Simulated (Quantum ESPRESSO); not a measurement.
## Near-edge structure at the Zr L₃ edge of Zr (Zirconium, P6_3/mmc)

Aim: the near-edge shape at the Zr L₃ edge of Zr (Zirconium, P6_3/mmc), and what the core hole does to it.

Main program and level: Quantum ESPRESSO 7.5; X-ray absorption near-edge structure, plane-wave PAW LDA, one-electron final states by a Lanczos continued fraction.

### 1. Set-up

The structure is hexagonal, space group P6_3/mmc (No. 194). Conventional cell: a = 3.232 Å, b = 3.232 Å, c = 5.147 Å, α = 90.00°, β = 90.00°, γ = 120.00°. Nearest to Zr lie 12 Zr at 3.18 to 3.23 Å.

### 2. Ground state of the crystal

A plain self-consistent run shows whether there is a gap, which decides the set-up of the core-hole run.

Contents of scf.in:

```
&control
   calculation='scf', prefix='x', pseudo_dir='../pp', outdir='tmp', tprnfor=.true.
/
&system
   ibrav=0, nat=2, ntyp=2, nbnd=16
   ecutwfc=46, ecutrho=350
   occupations='smearing', smearing='mv', degauss=0.015
/
&electrons
   conv_thr=2.0e-08, electron_maxstep=120
   mixing_beta=0.5
/
ATOMIC_SPECIES
Zr3 1.0 Zr.lda-spn-kjpaw.UPF
Zr 1.0 Zr.lda-spn-kjpaw.UPF
CELL_PARAMETERS angstrom
  3.23200000 0.00000000 0.00000000
  -1.61600000 2.79899410 0.00000000
  0.00000000 0.00000000 5.14700000
ATOMIC_POSITIONS crystal
Zr3  0.66666667 0.33333333 0.75000000
Zr   0.33333333 0.66666667 0.25000000
K_POINTS automatic
9 9 5 0 0 0
```

Contents of Zr.lda-spn-kjpaw.ld1.in:

```
&input
   title='Zr', zed=40., rel=1, iswitch=3, dft='PZ',
   config='[Kr] 5s2 5p0 4d2'
/
&inputp
   file_pseudopw='Zr.lda-spn-kjpaw.UPF', author='',
   lpaw=.true.,
   pseudotype=3,
   lloc=-1,
   rcloc=1.5,
   which_augfun='PSQ',
   rmatch_augfun_nc=.true.,
   nlcc=.true.,
   new_core_ps=.true.,
   rcore=1.2,
   tm=.true.,
   lgipaw_reconstruction=.true., use_paw_as_gipaw=.true.
/
6
4S  1  0  2.00  0.00  1.20  1.30  0.0
5S  2  0  2.00  0.00  1.20  1.30  0.0
4P  2  1  6.00  0.00  1.20  1.50  0.0
5P  3  1  0.00  0.00  1.20  1.50  0.0
4D  3  2  2.00  0.00  1.20  1.60  0.0
4D  3  2  0.00  0.50  1.20  1.60  0.0
```

Run with:

```sh
OMP_NUM_THREADS=1 mpirun --oversubscribe --bind-to none -np 4 pw.x -nk 4 -in scf.in > scf.out
```

Output:

```text
     [... banner and references ...]
using ibrav=0 with symmetry is DISCOURAGED, use correct ibrav instead

     G-vector sticks info
     --------------------

     Using Slab Decomposition

     bravais-lattice index     =            0
     lattice parameter (alat)  =       6.1076  a.u.
     unit-cell volume          =     314.2130 (a.u.)^3
     number of atoms/cell      =            2
     number of atomic types    =            2
     number of electrons       =        24.00
     number of Kohn-Sham states=           16
     kinetic-energy cutoff     =      46.0000  Ry
     charge density cutoff     =     350.0000  Ry
     scf convergence threshold =      2.0E-08
     mixing beta               =       0.5000
     number of iterations used =            8  plain     mixing
     Exchange-correlation= SLA  PZ   NOGX NOGC
                           (   1   1   0   0   0   0   0)

     celldm(1)=   6.107595  celldm(2)=   0.000000  celldm(3)=   0.000000
     celldm(4)=   0.000000  celldm(5)=   0.000000  celldm(6)=   0.000000

     crystal axes: (cart. coord. in units of alat)
               a(1) = (   1.000000   0.000000   0.000000 )
               a(2) = (  -0.500000   0.866025   0.000000 )
               a(3) = (   0.000000   0.000000   1.592512 )

     reciprocal axes: (cart. coord. in units 2 pi/alat)
               b(1) = (  1.000000  0.577350 -0.000000 )
               b(2) = (  0.000000  1.154701  0.000000 )
               b(3) = (  0.000000 -0.000000  0.627939 )

     PseudoPot. #1 for Zr:     Pseudo is Projector augmented-wave + core cor, Zval = 12.0

     PseudoPot. #2 for Zr:     Pseudo is Projector augmented-wave + core cor, Zval = 12.0

     atomic species   valence    mass     pseudopotential
     Zr3              12.00     1.00000     Zr( 1.00)
     Zr               12.00     1.00000     Zr( 1.00)

     12 Sym. Ops. (no inversion) found ( 6 have fractional translation)

   Cartesian axes

     site n.     atom                  positions (alat units)
         1        Zr3    tau(   1) = (   0.5000000   0.2886751   1.1943843  )
         2        Zr     tau(   2) = (  -0.0000000   0.5773503   0.3981281  )

     number of k points=    36  Marzari-Vanderbilt smearing, width (Ry)=  0.0150
                       cart. coord. in units 2pi/alat
        k(    1) = (   0.0000000   0.0000000   0.0000000), wk =   0.0049383
        k(    2) = (   0.0000000   0.0000000   0.1255877), wk =   0.0098765
        k(    3) = (   0.0000000   0.0000000   0.2511754), wk =   0.0098765
        k(    4) = (   0.0000000   0.1283001   0.0000000), wk =   0.0296296
        k(    5) = (   0.0000000   0.1283001   0.1255877), wk =   0.0592593
[...]
k(   34) = (   0.3333333   0.5773503   0.0000000), wk =   0.0098765
        k(   35) = (   0.3333333   0.5773503   0.1255877), wk =   0.0197531
        k(   36) = (   0.3333333   0.5773503   0.2511754), wk =   0.0197531

     Dense  grid:    34821 G-vectors     FFT dimensions: (  40,  40,  60)

     Smooth grid:    13211 G-vectors     FFT dimensions: (  27,  27,  48)

     Initial potential from superposition of free atoms

     starting charge      23.9964, renormalised to      24.0000
     Starting wfcs are   26 randomized atomic wfcs
     Checking if some PAW data can be deallocated...

     per-process dynamical memory:    53.8 Mb

     Self-consistent Calculation

     iteration #  1     ecut=    46.00 Ry     beta= 0.50
     Davidson diagonalization with overlap
     ethr =  1.00E-02,  avg # of iterations =  2.0

     Threshold (ethr) on eigenvalues was too large:
     Diagonalizing with lowered threshold

     Davidson diagonalization with overlap
     ethr =  1.09E-04,  avg # of iterations =  2.6

     total energy              =    -598.54703648 Ry
     estimated scf accuracy    <       0.03373116 Ry

     iteration #  2     ecut=    46.00 Ry     beta= 0.50
     Davidson diagonalization with overlap
     ethr =  1.41E-04,  avg # of iterations =  2.0

     total energy              =    -598.54949124 Ry
     estimated scf accuracy    <       0.00259753 Ry

     iteration #  3     ecut=    46.00 Ry     beta= 0.50
     Davidson diagonalization with overlap
     ethr =  1.08E-05,  avg # of iterations =  2.2

     total energy              =    -598.54970508 Ry
     estimated scf accuracy    <       0.00079311 Ry

     iteration #  4     ecut=    46.00 Ry     beta= 0.50
     Davidson diagonalization with overlap
     ethr =  3.30E-06,  avg # of iterations =  2.3

     total energy              =    -598.54979833 Ry
     estimated scf accuracy    <       0.00091275 Ry

     iteration #  5     ecut=    46.00 Ry     beta= 0.50
     Davidson diagonalization with overlap
     ethr =  3.30E-06,  avg # of iterations =  1.1

     total energy              =    -598.54988639 Ry
     estimated scf accuracy    <       0.00001361 Ry

     iteration #  6     ecut=    46.00 Ry     beta= 0.50
     Davidson diagonalization with overlap
     ethr =  5.67E-08,  avg # of iterations =  4.1

     total energy              =    -598.54989237 Ry
     estimated scf accuracy    <       0.00000218 Ry

     iteration #  7     ecut=    46.00 Ry     beta= 0.50
     Davidson diagonalization with overlap
     ethr =  9.07E-09,  avg # of iterations =  2.0

     total energy              =    -598.54989259 Ry
     estimated scf accuracy    <       0.00000009 Ry

     iteration #  8     ecut=    46.00 Ry     beta= 0.50
     Davidson diagonalization with overlap
     ethr =  3.86E-10,  avg # of iterations =  4.6

     total energy              =    -598.54989262 Ry
     estimated scf accuracy    <       0.00000011 Ry

     iteration #  9     ecut=    46.00 Ry     beta= 0.50
     Davidson diagonalization with overlap
     ethr =  3.86E-10,  avg # of iterations =  2.0

     End of self-consistent calculation

          k = 0.0000 0.0000 0.0000 (  1689 PWs)   bands (ev):

   -34.8486 -34.6910 -13.4333 -12.5487 -12.5487 -12.4118 -12.4047 -12.4047
     8.1949  10.8085  14.6850  14.6850  14.8385  15.0891  15.3767  15.3768

          k = 0.0000 0.0000 0.1256 (  1689 PWs)   bands (ev):

   -34.8337 -34.7064 -13.3417 -12.5351 -12.5351 -12.5160 -12.4186 -12.4186
     8.5260  10.7699  14.5263  14.5448  14.5448  14.5926  15.1443  15.1444

          k = 0.0000 0.0000 0.2512 (  1647 PWs)   bands (ev):

   -34.7945 -34.7459 -13.0964 -12.7815 -12.4993 -12.4993 -12.4548 -12.4548
[...]
k = 0.0000 0.1283 0.0000 (  1673 PWs)   bands (ev):

[...]
k = 0.0000 0.1283 0.1256 (  1682 PWs)   bands (ev):

[...]
k = 0.3333 0.5774 0.0000 (  1638 PWs)   bands (ev):

[...]
k = 0.3333 0.5774 0.1256 (  1650 PWs)   bands (ev):

[...]
11.9426  12.4692  12.4692  12.7562  13.9880  13.9880  15.5834  17.5611

          k = 0.3333 0.5774 0.2512 (  1668 PWs)   bands (ev):

   -34.6738 -34.6736 -13.1822 -13.1821 -13.0083 -12.9074 -12.5864 -12.5864
    12.3933  12.3973  12.3973  12.7112  13.8615  13.8616  15.6381  16.2740

     the Fermi energy is    13.8416 ev

!    total energy              =    -598.54989262 Ry
     total all-electron energy =    -14379.564934 Ry
     estimated scf accuracy    <          6.3E-09 Ry
     smearing contrib. (-TS)   =      -0.00000128 Ry
     internal energy E=F+TS    =    -598.54989134 Ry

     The total energy is F=E-TS. E is the sum of the following terms:
     one-electron contribution =     -31.68957164 Ry
     hartree contribution      =      27.35273137 Ry
     xc contribution           =     -35.73949521 Ry
     ewald contribution        =    -154.13738069 Ry
     one-center paw contrib.   =    -404.33617517 Ry

     convergence has been achieved in   9 iterations

     Forces acting on atoms (cartesian axes, Ry/au):

     atom    1 type  1   force =     0.00000000    0.00000000    0.00000000
     atom    2 type  2   force =     0.00000000    0.00000000    0.00000000

     Total force =     0.000000     Total SCF correction =     0.000000

     XML data file, charge density, pseudopotentials, collected wavefunctions

=------------------------------------------------------------------------------=
   JOB DONE.
=------------------------------------------------------------------------------=
```

The job ended after 4.9 s (4 MPI ranks of AMD EPYC 9R45, shared host; peak memory 0.1 GiB; 18 s of CPU time).

Absorbing atoms carry a label of their own (element plus a letter or digit), as the spectrum program needs them as separate species.

The mesh shows no gap, so the system is treated as a metal and the core electron is put at the Fermi level (neutral cell).

### 3. Spectrum without a core hole, Zr atom 1

Without a hole the spectrum is the empty density of states of the right symmetry on the absorber, weighted by matrix elements. It needs only the small cell and serves as the baseline.

The absorber has 6 Zr at 3.18 Å and 6 Zr at 3.23 Å (anticuboctahedral, as in hcp, site symmetry -6m2).

Contents of xspectra.in:

```
&input_xspectra
   calculation='xanes_dipole', edge='L3'
   prefix='x', outdir='tmp', xiabs=1, xe0=13.8416
   xonly_plot=.false., x_save_file='xanes.sav'
   xniter=3000, xcheck_conv=20, xerror=0.005
   xcoordcrys=.false., xepsilon(1)=1, xepsilon(2)=0, xepsilon(3)=0
/
&plot
   xnepoint=413, xemin=-10, xemax=45, terminator=.true., cut_occ_states=.true.
   xgamma=0.4
/
&pseudos
   filecore='../Zr.wfc'
/
&cut_occ
   cut_desmooth=0.1, cut_stepl=0.05, cut_stepu=0.05, cut_ierror=1e-5
/
8 8 5 0 0 0
```

Run with:

```sh
OMP_NUM_THREADS=1 mpirun --oversubscribe --bind-to none -np 4 xspectra.x -nk 4 -in xspectra.in > xspectra.out
```

Output:

```text
     [... banner and references ...]
Reading input_file

     calculation: xanes_dipole

     xepsilon  [cartesian coordinates]:   1.000000   0.000000   0.000000

     xonly_plot: FALSE
        => complete calculation: Lanczos + spectrum plot

     filecore (core-wavefunction file): ../Zr.wfc

     main plot parameters:
        cut_occ_states: TRUE
        gamma_mode:  constant
        -> using xgamma [eV]:  0.40
        xemin [eV]: -10.00
        xemax [eV]:  45.00
        xnepoint:  413
        xe0 [eV]:  13.841600 (energy zero read in input file)

[...]
Results of STEP 1 successfully written in x_save_file
     x_save_file name:
     ->  xanes.sav
     x_save_file version:  2

     ... End STEP 1 ...

     ... Begin STEP 2 ...

     The spectrum is calculated using the following parameters:
        xe0 [eV]:   13.8416
        the occupied states are elimintate from the spectrum
        xemin [eV]: -10.00
        xemax [eV]:  45.00
        xnepoint:  413
        constant broadening parameter [eV]:    0.400
        Core level energy [eV]:  -2223.
         (from electron binding energy of neutral atoms in X-ray data booklet)

     Cross-section successfully written in xanes.dat

     ... End STEP 2 ...

                                END JOB XSpectra
```

Elapsed: 78 s, on 4 MPI ranks; peak memory 0.1 GiB; 5.2 min of CPU time.

The core hole lives too briefly for so narrow a line (tabulated full width 1.6 eV). The run keeps xgamma small, and the tables are broadened afterwards: Lorentzian half width 0.79 eV up to 4 eV, rising linearly to 1.75 eV at 25 eV (not a setting of the program: the run's 0.4 eV curve was folded afterwards with a further Lorentzian).

The Zr L₃ spectrum, Zr atom 1, no core hole (energy from the energy zero of the input (xe0, at the border of filled and empty states); intensity scaled to a mean of 1 over the first 20 eV; folded afterwards to Lorentzian half width 0.79 eV up to 4 eV, rising linearly to 1.75 eV at 25 eV; the points at xe0, where the cut of filled states can leave a spike, are interpolated; polarised curves are means over the symmetry-equivalent atoms):

```tsv
E (eV)	isotropic	ε ⊥ c	ε ∥ c
-2.00	0.21	0.20	0.21
-1.25	0.32	0.31	0.34
-0.50	0.61	0.59	0.66
0.25	1.18	1.13	1.27
1.00	1.55	1.55	1.56
1.75	1.52	1.55	1.48
2.50	1.48	1.49	1.45
3.25	1.61	1.62	1.60
4.00	2.07	2.07	2.08
4.75	2.16	2.15	2.18
5.50	1.67	1.67	1.66
6.25	1.18	1.19	1.16
7.00	0.89	0.87	0.91
7.75	0.71	0.70	0.72
8.50	0.68	0.69	0.67
9.25	0.74	0.74	0.74
10.00	0.76	0.75	0.77
10.75	0.76	0.76	0.77
11.50	0.79	0.79	0.78
12.25	0.82	0.84	0.79
13.00	0.82	0.84	0.79
13.75	0.78	0.78	0.77
14.50	0.72	0.70	0.74
15.25	0.65	0.63	0.67
16.00	0.58	0.58	0.60
16.75	0.55	0.55	0.56
17.50	0.54	0.54	0.54
18.25	0.55	0.54	0.56
19.00	0.57	0.57	0.58
19.75	0.61	0.61	0.61
20.50	0.63	0.64	0.63
21.25	0.64	0.64	0.63
22.00	0.64	0.64	0.63
22.75	0.63	0.63	0.61
23.50	0.60	0.61	0.59
24.25	0.57	0.57	0.57
25.00	0.56	0.55	0.57
25.75	0.55	0.54	0.58
26.50	0.55	0.54	0.58
27.25	0.55	0.54	0.56
28.00	0.54	0.54	0.54
28.75	0.53	0.53	0.52
29.50	0.51	0.51	0.49
30.25	0.49	0.49	0.47
31.00	0.47	0.48	0.45
31.75	0.47	0.48	0.45
```

Main maxima below 30 eV (height): 1.2 eV (1.58), 4.4 eV (2.20), 12.6 eV (0.83) and 21.2 eV (0.64). At an L edge the dipole rule selects empty d (and weakly s) states on the absorber, and the strong line at the onset measures the empty part of its d band.

### 4. Supercell without a hole, the energy reference

The photon energy needs a difference of total energies, so the cell and mesh of the coming hole run are first run without a hole.

Contents of scf.in:

```
&control
   calculation='scf', prefix='x', pseudo_dir='../pp', outdir='tmp', tprnfor=.true.
/
&system
   ibrav=0, nat=6, ntyp=1, nbnd=44
   ecutwfc=46, ecutrho=350
   occupations='smearing', smearing='mv', degauss=0.015
/
&electrons
   conv_thr=6.0e-08, electron_maxstep=120
   mixing_beta=0.5
/
ATOMIC_SPECIES
Zr 1.0 Zr.lda-spn-kjpaw.UPF
CELL_PARAMETERS angstrom
  0.00000000 -5.59798821 0.00000000
  4.84800000 -2.79899410 0.00000000
  -1.61600000 2.79899410 5.14700000
ATOMIC_POSITIONS crystal
Zr   0.91666667 0.58333333 0.75000000
Zr   0.25000000 0.91666667 0.75000000
Zr   0.58333333 0.25000000 0.75000000
Zr   0.75000000 0.08333333 0.25000000
Zr   0.08333333 0.41666667 0.25000000
Zr   0.41666667 0.75000000 0.25000000
K_POINTS automatic
6 6 6 0 0 0
```

Run with:

```sh
OMP_NUM_THREADS=1 mpirun --oversubscribe --bind-to none -np 4 pw.x -nk 4 -in scf.in > scf.out
```

Output:

```text
     [... banner and references ...]
[banner, memory and clock lines left out]
Found identity + (  0.3333  0.3333  0.0000) symmetry
     This is a supercell, fractional translations are disabled
     using ibrav=0 with symmetry is DISCOURAGED, use correct ibrav instead

     G-vector sticks info

     bravais-lattice index     =            0
     lattice parameter (alat)  =      10.5787  a.u.
     unit-cell volume          =     942.6389 (a.u.)^3
[...]
atom    3 type  1   force =    -0.00000072    0.00000103   -0.00000878
     atom    4 type  1   force =    -0.00000125   -0.00000010    0.00000878
     atom    5 type  1   force =     0.00000054    0.00000114    0.00000878
     atom    6 type  1   force =     0.00000072   -0.00000103    0.00000878

     Total force =     0.000022     Total SCF correction =     0.000187
     SCF correction compared to forces is large: reduce conv_thr to get better values

     XML data file, charge density, pseudopotentials, collected wavefunctions
[key lines of the parts left out:]
!    total energy              =   -1795.64871205 Ry
the Fermi energy is    13.8518 ev
convergence has been achieved in   8 iterations
```

Elapsed: 26 s, on 4 MPI ranks; peak memory 0.22 GiB; 1.7 min of CPU time.

Reference energy: -586931.830 eV with the cores included.

### 5. The atom with a core hole

The frozen core must hold the hole, so the absorber gets a data set of its own.

Contents of Zr.lda-spn-kjpaw-2pch.ld1.in:

```
&input
   title='Zr', zed=40., rel=1, iswitch=3, dft='PZ',
   config='1s2 2s2 2p5 3s2 3p6 3d10 4s2 4p6 5s2 5p0 4d3'
/
&inputp
   file_pseudopw='Zr.lda-spn-kjpaw-2pch.UPF', author='',
   lpaw=.true.,
   pseudotype=3,
   lloc=-1,
   rcloc=1.5,
   which_augfun='PSQ',
   rmatch_augfun_nc=.true.,
   nlcc=.true.,
   new_core_ps=.true.,
   rcore=1.2,
   tm=.true.,
   zval=13,
   lgipaw_reconstruction=.true., use_paw_as_gipaw=.true.
/
6
4S  1  0  2.00  0.00  1.08  1.30  0.0
5S  2  0  2.00  0.00  1.08  1.30  0.0
4P  2  1  6.00  0.00  1.08  1.50  0.0
5P  3  1  0.00  0.00  1.08  1.50  0.0
4D  3  2  3.00  0.00  1.08  1.60  0.0
4D  3  2  0.00  0.50  1.08  1.60  0.0
```

Run with:

```sh
ld1.x < Zr.lda-spn-kjpaw-2pch.ld1.in > Zr.lda-spn-kjpaw-2pch.ld1.out
```

Output:

```text
     [... banner and references ...]
PAW data will be used for GIPAW calculation
     --------------------------- All-electron run ----------------------------

     Zr
     scalar relativistic calculation

     atomic number is 40.00
     dft =PZ   lsd =0 sic =0 latt =0  beta=0.20 tr2=1.0E-14
     Exchange-correlation= PZ
                           (   1   1   0   0   0   0   0)
     mesh =1225 r(mesh) = 100.59681 a.u. xmin = -7.00 dx = 0.01250
     1 Ry =  13.60569312 eV, c = 137.03599908

     n l     nl                  e(Ry)          e(Ha)          e(eV)
     1 0     1S 1( 2.00)     -1318.7371      -659.3685    -17942.3317
     2 0     2S 1( 2.00)      -187.3250       -93.6625     -2548.6868
     2 1     2P 1( 5.00)      -168.6105       -84.3053     -2294.0628
[...]
3 2     3D 1(10.00)       -14.8260        -7.4130      -201.7174
[...]
final scf error:  7.4E-15 reached in  35 iterations

     Etot =   -7024.427080 Ry,   -3512.213540 Ha,  -95572.199213 eV

     Ekin =    7222.468651 Ry,    3611.234325 Ha,   98266.692050 eV
     Encl =  -16883.357248 Ry,   -8441.678624 Ha, -229709.777601 eV
     Eh   =    2848.928133 Ry,    1424.464066 Ha,   38761.641903 eV
     Exc  =    -212.466615 Ry,    -106.233308 Ha,   -2890.755565 eV

     normalization and overlap integrals

     s(1S/1S) =  1.000000  <r> =   0.0371  <r2> =    0.0019  r(max) =   0.0241
     s(1S/2S) = -0.008167
     s(1S/3S) = -0.003294
     s(1S/4S) = -0.001336
[...]
s(2S/2S) =  1.000000  <r> =   0.1615  <r2> =    0.0307  r(max) =   0.1368
[...]
s(2P/2P) =  1.000000  <r> =   0.1403  <r2> =    0.0240  r(max) =   0.1093
     s(2P/3P) = -0.001635
     s(2P/4P) = -0.000582
     s(2P/5P) = -0.000136
[...]
Encl =  -16883.357248 Ry,   -8441.678624 Ha, -229709.777601 eV
     Eh   =    2848.928133 Ry,    1424.464066 Ha,   38761.641903 eV
     Exc  =    -212.466615 Ry,    -106.233308 Ha,   -2890.755565 eV

     normalization and overlap integrals

[...]
s(3S/5S) = -0.000150
[...]
s(3P/5P) = -0.000094
     s(3D/3D) =  1.000000  <r> =   0.4329  <r2> =    0.2258  r(max) =   0.3324
     s(3D/4D) = -0.000215
     s(4S/4S) =  1.000000  <r> =   1.1692  <r2> =    1.5513  r(max) =   1.0368
     s(4S/5S) = -0.000083
     s(4P/4P) =  1.000000  <r> =   1.3042  <r2> =    1.9538  r(max) =   1.1316
     s(4P/5P) = -0.000050
     s(5S/5S) =  1.000000  <r> =   3.5755  <r2> =   14.6241  r(max) =   3.0000
     s(5P/5P) =  1.000000  <r> =   4.9100  <r2> =   28.0666  r(max) =   3.9496
     s(4D/4D) =  1.000000  <r> =   2.0186  <r2> =    5.0540  r(max) =   1.4530

     ------------------------ End of All-electron run ------------------------

     ---------------------- Testing the pseudopotential ----------------------

     Zr
     scalar relativistic calculation

     atomic number is 40.00   valence charge is 13.00
     dft = SLA  PZ   NOGX NOGC   lsd =0 sic =0 latt =0  beta=0.20 tr2=1.0E-14
     mesh =1225 r(mesh) = 100.59681 xmin = -7.00 dx = 0.01250

     n l     nl             e AE (Ry)        e PS (Ry)    De AE-PS (Ry)
[...]
3 1     5P   1( 0.00)       -0.11451       -0.11450       -0.00000
     3 2     4D   1( 3.00)       -0.37182       -0.37180       -0.00002

     eps = 1.0E-15  iter =  6

     Etot =   -7024.427080 Ry,   -3512.213540 Ha,  -95572.199213 eV
     Etotps =  -308.276535 Ry,    -154.138268 Ha,   -4194.315939 eV

     Ekin =     162.510269 Ry,      81.255134 Ha,    2211.064844 eV
     Encl =    -348.895598 Ry,    -174.447799 Ha,   -4746.966434 eV
     Ehrt =      90.575622 Ry,      45.287811 Ha,    1232.344115 eV
     Ecxc =    -212.466828 Ry,    -106.233414 Ha,   -2890.758463 eV
     (Ecc =      -3.484946 Ry,      -1.742473 Ha,     -47.415100 eV)

     ---------------------- End of pseudopotential test ----------------------
```

Wall time 1 s (1 MPI rank); peak memory 0.13 GiB.

(Continued in part 2 of 3.)

[Banner, clock and machine lines of the logs are left out without a mark of their own.]

[Logs are printed without paths, hosts, clocks, repeated set-up lines and the standing remarks that a program may print on its own settings, such as how far it seeks lower states.]

[Hosts, paths, dates, database ids (printed as entryN), source tags and the programs' standing remarks are cut or masked in the printed files.]

[Lists of maxima count a maximum above −3 eV only where it reaches 4 % of the highest in the window and stands out from its surroundings by 2 % of it (1.5 % where it reaches 55 %); shoulders and weaker maxima are passed over, and of the rest the first, up to two pre-edge ones and the few strongest are named.]
